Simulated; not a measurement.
# Random alloy of the monolayer 2H WS2-WSe2 line, x = 0.12 (75 atoms): from LDA to hybrid functionals, part 2 of 3

Wanted: a ladder of functionals for random alloy of the monolayer 2H WS2-WSe2 line, x = 0.12 (75 atoms) at one geometry.

Kohn-Sham DFT, PBE, PAW (set soft_2), plane waves.

The cell: 25 W, 44 S and 6 Se. The host structure and its lattice constant were typed by rule, without a check against the phase diagram. Sampling is at Γ alone, for a cell whose shortest periodic width is 14 Å. Spin–orbit coupling is left out.

So far. Step 3 (Functional HSE06): Forces differ from the reference by 238 meV/Å r.m.s., 31 % of their size; the gap by +0.60 eV. It took 9 min and 28 cycles; the reference's time can't be set against it, since the two runs asked for unlike analyses.

### Step 4. Functional r2SCAN (500 eV)

The meta-GGA r2SCAN uses the kinetic energy density as well as the density and its gradient. Besides, the cutoff goes from 420 to 500 eV.

This step: Kohn-Sham DFT, r2SCAN, PAW (set soft_2), plane waves.

input.yaml reads:

```yaml
crystal:
  lattice:
    - [15.9875, 0.0, 0.0]
    - [-7.99375, 13.84558, 0.0]
    - [0.0, 0.0, 18.5]
  atoms:
    [... the 75 atom lines of step 2 ...]
kpoints:
  mp_grid: { grid: [1, 1, 1] }
hamiltonian:
  xc: r2scan
scf:
  occupations: { method: fermi_dirac, width: 0.05 }
output:
  forces: true
  populations: true
  dos:
    method: { smearing: { sigma: 0.08 } }
    de: 0.1
    projected: { site_lists: { S: [S], Se: [Se], W: [W] } }
  eigenvalues: true
```

Run with:

```bash
$ dft run input.yaml --threads 8 --pin off --max-ram 15872MiB --backend cpu --events-out ev --progress --plain --runs-dir out
```

Numbers of over 12 decimals in the logs are rounded to 6 here.

The program printed:

```text
[...]
Crystal: 75 atoms, lattice volume = 4095.090 Å³
Basis set: ecut = 500 eV, 104005 PW (Γ), exchange–correlation on 480×480×540 points (64 copies of the dense FFT grid, shifted against one another)
Bands: 430, of which v1, the nominal top of the filled ones, is band 355 counted from 1 (354 counted from 0)
Symmetry: 1 space group operations
[...]
k-points: 1
[...]
SCF iter   1: F=—  HF=-332717.440143 eV  |F-HF|=—  |Δ(HF+E_count)|=         —  Δρ=4.46e-3  dr2=6.97e-1  dr2_τ=1.91e0  ethr=1.77e-3  ⟨swp⟩=8.0  Hψ=1879  notcnv=0
[...]
SCF iter  12: F=—  HF=-332719.222787 eV  |F-HF|=—  |Δ(HF+E_count)|=   4.93e-7  Δρ=1.28e-6  dr2=1.46e-7  dr2_τ=1.25e-8  ethr=1.08e-10  ⟨swp⟩=2.0  Hψ=556  notcnv=0  defer=49
SCF iter  13: F=-332719.222787 eV  HF=-332719.222787 eV  |F-HF|=2.44e-9  |Δ(HF+E_count)|=   9.67e-8  Δρ=5.45e-7  dr2=2.59e-8  dr2_τ=1.70e-9  ethr=1.41e-11  ⟨swp⟩=13.0  Hψ=1810  notcnv=0
SCF 1 converged in 13 iterations: F = -332719.222787 eV  dr2 = 2.59e-8
[...]
SCF converged after 13 iterations
Free energy (F): -332719.222787 eV
[...]
Internal energy: -332719.222787 eV  (E = F + TS)
E sigma→0 (E₀):  -332719.222787 eV
Fermi energy:    0.790278 eV
[...]
Σ components = -332719.222787   (vs F -332719.222787, Δ=0.00e0)
--- Forces (eV/Å), atoms counted from 1 ---
  atom   1  W     -0.69684648     0.15749636    -0.30023708
  atom   2  S      0.13450370    -0.19276873     0.48345714
  atom   3  S     -0.16666104     0.22353495     0.53117160
  atom   4  W     -0.94367538    -1.10549315     2.22520021
[...]
atom  75  S     -0.32062783    -0.22483177     1.08343158
  max |Σ_I F_I| component: 6.78e-5 eV/Å
--- Band table (eV) ---
[...]
--- Löwdin populations: 75 sites ---
  site symbol       q [e]
     0      W     13.4801
     1      S      6.1164
     2      S      6.1544
[...]
74      S      6.1502
  spilling = 0.008329 (of n_electrons = 710.000000)
```

Run time: 94 s. Hardware: 8 threads of Arm Neoverse V2, shared host; peak memory 11 GiB; 12 min of CPU time.

Forces differ from the reference by 142 meV/Å r.m.s., 19 % of their size; the gap by +0.14 eV. It took 94 s and 13 cycles; the reference's time can't be set against it, since the two runs asked for unlike analyses.

### Step 5. Functional LDA

LDA has no gradient correction and tends to overbind.

This step: Kohn-Sham DFT, LDA, PAW (set soft_2), plane waves.

Changes to input.yaml since step 4:

```diff
@@ -10,3 +10,3 @@
 hamiltonian:
-  xc: r2scan
+  xc: lda
 scf:
```

The program printed:

```text
[...]
Crystal: 75 atoms, lattice volume = 4095.090 Å³
Basis set: ecut = 420 eV, 80065 PW (Γ)
Bands: 430, of which v1, the nominal top of the filled ones, is band 355 counted from 1 (354 counted from 0)
Symmetry: 1 space group operations
[...]
k-points: 1
[...]
SCF iter   1: F=—  HF=-323865.951203 eV  |F-HF|=—  |Δ(HF+E_count)|=         —  Δρ=6.00e-3  dr2=3.25e0  ethr=1.77e-3  ⟨swp⟩=8.0  Hψ=1845  notcnv=0
[...]
SCF iter  12: F=—  HF=-323865.551013 eV  |F-HF|=—  |Δ(HF+E_count)|=   3.58e-8  Δρ=1.07e-6  dr2=1.78e-7  ethr=1.41e-11  ⟨swp⟩=16.0  Hψ=1846  notcnv=0
SCF iter  13: F=-323865.551013 eV  HF=-323865.551013 eV  |F-HF|=2.10e-8  |Δ(HF+E_count)|=   2.44e-9  Δρ=5.09e-7  dr2=3.61e-8  ethr=1.41e-11  ⟨swp⟩=4.0  Hψ=1189  notcnv=0
SCF 1 converged in 13 iterations: F = -323865.551013 eV  dr2 = 3.61e-8
[...]
SCF converged after 13 iterations
Free energy (F): -323865.551013 eV
[...]
Internal energy: -323865.551013 eV  (E = F + TS)
E sigma→0 (E₀):  -323865.551013 eV
Fermi energy:    0.618974 eV
[...]
Σ components = -323865.551013   (vs F -323865.551013, Δ=0.00e0)
--- Forces (eV/Å), atoms counted from 1 ---
  atom   1  W     -0.65925653     0.15443024    -0.28778287
  atom   2  S      0.11461789    -0.16035845     0.08241377
  atom   3  S     -0.14498455     0.21132988     0.88014030
  atom   4  W     -0.90818909    -1.05502565     2.11999039
[...]
atom  75  S     -0.28869273    -0.21241368     1.40541152
  max |Σ_I F_I| component: 3.09e-4 eV/Å
--- Band table (eV) ---
[...]
--- Löwdin populations: 75 sites ---
  site symbol       q [e]
     0      W     13.5507
     1      S      6.0854
     2      S      6.1214
[...]
74      S      6.1174
  spilling = 0.008122 (of n_electrons = 710.000000)
```

It took 38 s on 8 threads; peak memory 4.5 GiB; 4.6 min of CPU time.

Forces differ from the reference by 316 meV/Å r.m.s., 42 % of their size; the gap by -0.024 eV.

### Step 6. Functional PBEsol

PBEsol restores the gradient expansion of exchange for slowly varying densities and usually gives shorter bonds in solids than PBE.

This step: Kohn-Sham DFT, PBEsol, PAW (set soft_2), plane waves.

Changes to input.yaml since step 5:

```diff
@@ -10,3 +10,3 @@
 hamiltonian:
-  xc: lda
+  xc: pbesol
 scf:
```

The program printed:

```text
[...]
Crystal: 75 atoms, lattice volume = 4095.090 Å³
Basis set: ecut = 420 eV, 80065 PW (Γ), exchange–correlation on 216×216×250 points (8 copies of the dense FFT grid, shifted against one another)
Bands: 430, of which v1, the nominal top of the filled ones, is band 355 counted from 1 (354 counted from 0)
Symmetry: 1 space group operations
[...]
k-points: 1
[...]
SCF iter   1: F=—  HF=-327956.885309 eV  |F-HF|=—  |Δ(HF+E_count)|=         —  Δρ=4.98e-3  dr2=2.32e0  ethr=1.77e-3  ⟨swp⟩=8.0  Hψ=1891  notcnv=0
[...]
SCF iter  11: F=—  HF=-327956.718914 eV  |F-HF|=—  |Δ(HF+E_count)|=   2.03e-8  Δρ=2.15e-6  dr2=3.53e-7  ethr=4.10e-10  ⟨swp⟩=2.0  Hψ=538  notcnv=0  defer=41
SCF iter  12: F=-327956.718914 eV  HF=-327956.718914 eV  |F-HF|=1.49e-7  |Δ(HF+E_count)|=   2.16e-7  Δρ=9.94e-7  dr2=5.68e-8  ethr=1.41e-11  ⟨swp⟩=15.0  Hψ=2056  notcnv=0
SCF 1 converged in 12 iterations: F = -327956.718914 eV  dr2 = 5.68e-8
[...]
SCF converged after 12 iterations
Free energy (F): -327956.718914 eV
[...]
Internal energy: -327956.718914 eV  (E = F + TS)
E sigma→0 (E₀):  -327956.718914 eV
Fermi energy:    0.826321 eV
[...]
Σ components = -327956.718914   (vs F -327956.718914, Δ=0.00e0)
--- Forces (eV/Å), atoms counted from 1 ---
  atom   1  W     -0.67975443     0.15654464    -0.29928619
  atom   2  S      0.11481527    -0.16254945     0.37075411
  atom   3  S     -0.14494088     0.22004982     0.61441530
  atom   4  W     -0.93437714    -1.08151485     2.17377405
[...]
atom  75  S     -0.29727230    -0.21904654     1.14571000
  max |Σ_I F_I| component: 8.55e-5 eV/Å
--- Band table (eV) ---
[...]
--- Löwdin populations: 75 sites ---
  site symbol       q [e]
     0      W     13.5375
     1      S      6.0893
     2      S      6.1256
[...]
74      S      6.1213
  spilling = 0.008323 (of n_electrons = 710.000000)
```

Run time: 37 s. Hardware: 8 threads; peak memory 5 GiB.

Forces differ from the reference by 184 meV/Å r.m.s., 24 % of their size; the gap by -0.0092 eV.

### Step 7. Other settings

Changed here: hamiltonian.pseudopotentials.kind = "paw", hamiltonian.pseudopotentials.source = "jth" and scf.convergence.dr2_threshold = 1e-06.

This step: Kohn-Sham DFT, PBE, PAW (jth set), plane waves.

input.yaml, the sections that differ from step 6:

```yaml
hamiltonian:
  xc: pbe
  pseudopotentials: { kind: paw, source: jth }
scf:
  occupations: { method: fermi_dirac, width: 0.05 }
  convergence: { dr2_threshold: 1.0e-06 }
output:
  forces: true
  populations: true
  dos:
    method: { smearing: { sigma: 0.15 } }
    de: 0.1
    projected: { site_lists: { S: [S], Se: [Se], W: [W] } }
  eigenvalues: true
# crystal, kpoints: as in step 6
```

The program printed:

```text
Warning: <dir> the checks of this W dataset prove no rule for summing its radial tables, as where they were carried onto another mesh than they were made on, and Gregory's rule is taken, under which a leading mesh point left out moves its sums only by what lay on the interval it spanned. [...]
Warning: <dir> the checks of this S dataset prove no rule for summing its radial tables, as where they were carried onto another mesh than they were made on, and Gregory's rule is taken, under which a leading mesh point left out moves its sums only by what lay on the interval it spanned. [...]
Warning: <dir> the checks of this Se dataset prove no rule for summing its radial tables, as where they were carried onto another mesh than they were made on, and Gregory's rule is taken, under which a leading mesh point left out moves its sums only by what lay on the interval it spanned. [...]
Warning: scf.convergence.dr2_threshold = 1e-6 eV is looser than this run's default, which is 1e-7 eV or tighter. The error in the forces grows as the threshold's square root, so leave the key out unless less accurate forces are enough
Engine: dft, aarch64-unknown-linux-gnu
Pseudopotentials: kind: paw
Pseudopotential: W, paw, valence charge 14, recommended cutoff 1290 eV (normal), W.paw
Pseudopotential: S, paw, valence charge 6, recommended cutoff 780 eV (normal), S.paw
Pseudopotential: Se, paw, valence charge 6, recommended cutoff 270 eV (normal), Se.paw
[... 5 lines on functional and potentials left out ...]
Error: memory limit exceeded: the `scf loop` phase needs 19.10 GiB against the run's memory maximum of 15.50 GiB; largest carriers: eigensolver slots 5.21 GiB, ion tables 3.77 GiB, density mixer 2.88 GiB, iteration grids 1.74 GiB, wavefunctions 1.28 GiB; this run sums exchange and correlation above basis.xc_grid: [...]
with nothing else changed it takes a maximum of at least 19.10 GiB, with nothing to spare, and 21.01 GiB leaves up to a tenth: --max-ram 21.01GiB where that set the maximum, else more of the term that did, and with no share typed, where 21.01 GiB is over 0.88 of the host's memory or its container's limit, [...]
```

It took 3.8 s on 8 threads; peak memory 2.3 GiB.

The run ended with an error.

The program's message: “Error: memory limit exceeded: the `scf loop` phase needs 19.10 GiB against the run's memory maximum of 15.50 GiB; largest carriers: eigensolver slots 5.21 GiB, ion tables 3.77 GiB, density mixer 2.88 …”

The refusal is over memory: the job needs 19.10 GiB where 15.50 GiB were allowed.

Runs without a result: hamiltonian.pseudopotentials.kind = "paw", hamiltonian.pseudopotentials.source = "jth" and scf.convergence.dr2_threshold = 1e-06 (refused).

### Step 8. What each setting buys

Differences are against the plane-wave reference (Kohn-Sham DFT, PBE, PAW (set soft_2), plane waves), whose r.m.s. force component is 0.761 eV/Å. Times are for 8 threads of Arm Neoverse V2, shared host. The reference's time includes grids, which some other runs skip.

| run | Δ force, r.m.s. (meV/Å) | share of r.m.s. force (%) | Δ gap (eV) | cycles | time | host memory (GiB) |
| --- | --- | --- | --- | --- | --- | --- |
| reference | - | - | - | 12 | 35 s | 5.0 |
| functional HSE06 | 238 | 31.3 | 0.600 | 28 | 9 min | 12 |
| functional r2SCAN (500 eV) | 142 | 18.7 | 0.138 | 13 | 94 s | 11 |
| functional LDA | 316 | 41.5 | -0.0241 | 13 | 38 s | 4.5 |
| functional PBEsol | 184 | 24.2 | -0.0092 | 12 | 37 s | 5.0 |

### Step 9. The reference in detail

With the settings judged, the reference run is read for its physics.

Length of the force by element:

| element | coordination | atoms | mean length of the force (eV/Å) | spread | least | most |
| --- | --- | --- | --- | --- | --- | --- |
| S | all | 44 | 0.536 | 0.243 | 0.0565 | 0.989 |
| Se | all | 6 | 2.90 | 0.219 | 2.57 | 3.22 |
| W | all | 25 | 1.38 | 0.819 | 0.361 | 3.66 |

Löwdin charges by element (they lack the spilled electrons, 0.078 e an atom on average):

| element | coordination | atoms | mean charge (e) | spread | least | most |
| --- | --- | --- | --- | --- | --- | --- |
| S | all | 44 | -0.132 | 0.0125 | -0.157 | -0.102 |
| Se | all | 6 | 0.0039 | 0.0106 | -0.0097 | 0.0218 |
| W | all | 25 | 0.465 | 0.0337 | 0.384 | 0.496 |

Charge against the make-up of the first shell:

| Se neighbours of W | atoms | mean charge (e) |
| --- | --- | --- |
| 0 | 14 | 0.489 |
| 1 | 7 | 0.456 |
| 2 | 1 | 0.427 |
| 3 | 3 | 0.388 |

Density of states as counts of states in windows of 1 eV (from the Fermi level), total and the larger projections:

| from (eV) | to (eV) | total | S p | W d | Se p | S s |
| --- | --- | --- | --- | --- | --- | --- |
| -14 | -13 | 71.6 | 1.6 | 9.3 | 0.2 | 54.4 |
| -13 | -8 | 0.0 | 0.0 | 0.0 | 0.0 | 0.0 |
| -8 | -7 | 12.4 | 5.8 | 3.1 | 1.5 | 0.7 |
| -7 | -6 | 49.6 | 26.1 | 14.8 | 3.5 | 1.3 |
| -6 | -5 | 65.0 | 35.6 | 17.4 | 4.4 | 3.9 |
| -5 | -4 | 64.6 | 38.1 | 18.7 | 4.5 | 1.3 |
| -4 | -3 | 59.0 | 33.2 | 20.1 | 3.3 | 1.0 |
| -3 | -2 | 59.0 | 38.5 | 11.8 | 5.7 | 0.8 |
| -2 | -1 | 39.6 | 9.1 | 27.1 | 1.5 | 0.6 |
| -1 | 0 | 0.7 | 0.2 | 0.5 | 0.0 | 0.0 |
| 0 | 1 | 0.3 | 0.1 | 0.2 | 0.0 | 0.0 |
| 1 | 2 | 87.5 | 24.1 | 54.9 | 2.3 | 1.0 |

The curve was stored every 0.10 eV, coarse against its broadening of 0.08 eV, so these counts are rough.

Between -26 and -14 eV lie 28 more states.

The stored curve holds about 450 of the 710 electrons; the rest, give or take the few that broadening carries across the Fermi level, lie in deeper levels below its range.

The levels nearest the highest filled one (over half full), pooled over k-points and spins:

| level less the highest filled one (eV) | occupation |
| --- | --- |
| -0.268 | 2 |
| -0.237 | 2 |
| -0.212 | 2 |
| -0.207 | 2 |
| -0.171 | 2 |
| 0 | 2 |
| 2.09 | 0 |
| 2.12 | 0 |
| 2.14 | 0 |
| 2.15 | 0 |
| 2.18 | 0 |
| 2.20 | 0 |

Planar average of the electrostatic potential energy along the normal, with the Fermi level as zero, after a running mean with a triangular window 4 Å wide at its base:

| height (Å) | potential energy (eV) |
| --- | --- |
| 0.0 | 4.70 |
| 0.6 | 4.70 |
| 1.0 | 4.69 |
| 1.6 | 4.69 |
| 2.1 | 4.68 |
| 2.7 | 4.68 |
| 3.1 | 4.68 |
| 3.7 | 4.67 |
| 4.1 | 4.66 |
| 4.7 | 4.58 |
| 5.2 | 4.33 |
| 5.8 | 3.26 |
| 6.4 | 1.18 |
| 6.8 | -0.98 |
| 7.4 | -4.59 |
| 7.8 | -7.27 |
| 8.4 | -10.07 |
| 8.9 | -11.49 |
| 9.5 | -11.78 |
| 9.9 | -10.65 |
| 10.5 | -8.11 |
| 11.0 | -5.54 |
| 11.5 | -1.80 |
| 12.0 | 0.58 |
| 12.6 | 2.92 |
| 13.2 | 4.25 |
| 13.6 | 4.61 |
| 14.2 | 4.71 |
| 14.7 | 4.72 |
| 15.2 | 4.72 |
| 15.7 | 4.72 |
| 16.3 | 4.72 |
| 16.7 | 4.71 |
| 17.3 | 4.71 |
| 17.8 | 4.71 |
| 18.4 | 4.70 |

Electrostatic potential energy in the ca plane at fractional y = 0.263, with atoms of S and Se within 0.2 Å of it. With pseudopotentials it is smooth inside the atoms' cores, unlike the true potential.

Values in eV, 13 rows by 16 columns, each cell a mean:
```
  6   6   6   6   6   3 -21 -11  -7 -24  -1   6   6   6   6   6
  6   6   6   6   6   4 -12  -9  -8 -11   3   6   6   6   6   6
  6   6   6   6   6   5  -4  -9 -10  -6   4   6   6   6   6   6
  6   6   6   6   6   3 -25 -12  -7 -27  -1   6   6   6   6   6
  6   6   6   6   6   5   0  -8 -11  -1   5   6   6   6   6   6
  6   6   6   6   6   3 -17  -9  -7 -18   2   6   6   6   6   6
  6   6   6   6   6   3 -17  -9  -7 -18   2   6   6   6   6   6
  6   6   6   6   5   5  -1  -8 -11  -3   4   5   6   6   6   6
  6   6   6   6   5   1 -13 -11  -8 -13  -3   5   6   6   6   6
  6   6   6   5   5   4  -6  -9 -10  -7   3   5   6   6   6   6
  6   6   6   5   5   3  -9  -9  -8 -12   2   6   6   6   6   6
  6   6   6   5   5   1 -13 -10  -7 -24  -1   6   6   6   6   6
  6   6   6   6   5   5   1 -11 -12   1   5   6   6   6   6   6
```
Columns run along c (18.5 Å; values clipped at the 3rd and 97th percentile), rows up along a (16.0 Å). Atoms in or near the plane, at fractional coordinates: S at (0.59, 0.13), Se at (0.41, 0.13), Se at (0.59, 0.33), Se at (0.41, 0.33), S at (0.58, 0.53), S at (0.41, 0.53), S at (0.59, 0.73), S at (0.42, 0.73), S at (0.59, 0.94), S at (0.41, 0.93).

(Part 2 of 3 ends here.)

[Logs are printed without paths, hosts, clocks, repeated set-up lines and the standing remarks that a program may print on its own settings, such as how far it seeks lower states.]

[Hosts, paths, dates, database ids (printed as entryN), source tags and the programs' standing remarks are cut or masked in the printed files.]
